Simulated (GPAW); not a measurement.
Computed results, one entry a study.

```cif
data_vs2
_symmetry_space_group_name_H-M 'P 1'
_symmetry_Int_Tables_number 1
_cell_length_a 8.3870
_cell_length_b 8.3870
_cell_length_c 12.5700
_cell_angle_alpha 90.000
_cell_angle_beta 90.000
_cell_angle_gamma 120.000
_cell_volume 765.74
loop_
_atom_site_label
_atom_site_type_symbol
_atom_site_fract_x
_atom_site_fract_y
_atom_site_fract_z
_atom_site_occupancy
V1 V 0.00000 0.00000 0.50000 1
V2 V 0.42857 0.14286 0.50000 1
V3 V 0.85714 0.28571 0.50000 1
V4 V 0.28571 0.42857 0.50000 1
V5 V 0.71429 0.57143 0.50000 1
V6 V 0.14286 0.71429 0.50000 1
V7 V 0.57143 0.85714 0.50000 1
S8 S 0.76190 0.80952 0.61814 1
S9 S 0.19048 0.95238 0.61814 1
S10 S 0.61905 0.09524 0.61814 1
S11 S 0.04762 0.23810 0.61814 1
S12 S 0.47619 0.38095 0.61814 1
S13 S 0.90476 0.52381 0.61814 1
S14 S 0.33333 0.66667 0.61814 1
S15 S 0.76190 0.80952 0.38186 1
S16 S 0.19048 0.95238 0.38186 1
S17 S 0.61905 0.09524 0.38186 1
S18 S 0.04762 0.23810 0.38186 1
S19 S 0.47619 0.38095 0.38186 1
S20 S 0.90476 0.52381 0.38186 1
S21 S 0.33333 0.66667 0.38186 1
_calc_subject 'S K-edge XANES of a VS2 monolayer'
_calc_method 'X-ray absorption from dipole matrix elements to empty bands, plane-wave PAW PBE (and 2 further levels or steps)'
_calc_program 'GPAW 26.7.0'
_calc_settings_of_one_run 'absorber element S, edge K, core hole XCH, cutoff 400 eV, 2×2×1 k-mesh, smearing width 0.1 eV, charge keyword -1 e, hole distance 8.387 Å, k mesh spectrum 3×3×1, empty bands 249, core width tabulated 0.59 eV'
_calc_cost '6 runs, 12 min in all on 4 MPI ranks of Arm Neoverse V1, shared host (the runs of this entry)'
_calc_notes 'The run has no spin polarisation, although V can carry a moment. The primitive cell holds an odd number of electrons, so a spin-paired run has to come out metallic; that is right for a metal, but some such compounds are magnetic or distorted insulators. The mesh is coarse (0.29 Å⁻¹ between points), so small maxima may be mesh ripples.'
_calc_absorber_and_edge 'S K, atom 8 of the ground-state input (counted from 1)'
_calc_surroundings '3 V at 2.36 Å (pyramidal)'
_calc_highest_intensity_below_16_ev '1.8 eV above the zero, height 3.26'
_calc_photon_energy_of_the_zero_with_the_added_terms '2464.9 eV (raw 2481.9 eV; uncertain by a few eV)'
```

[Logs are printed without paths, hosts, clocks, repeated set-up lines and the standing remarks that a program may print on its own settings, such as how far it seeks lower states.]

[Hosts, paths, dates, database ids (printed as entryN), source tags and the programs' standing remarks are cut or masked in the printed files.]

[Lists of maxima count a maximum above −3 eV only where it reaches 4 % of the highest in the window and stands out from its surroundings by 2 % of it (1.5 % where it reaches 55 %); shoulders and weaker maxima are passed over, and of the rest the first, up to two pre-edge ones and the few strongest are named.]
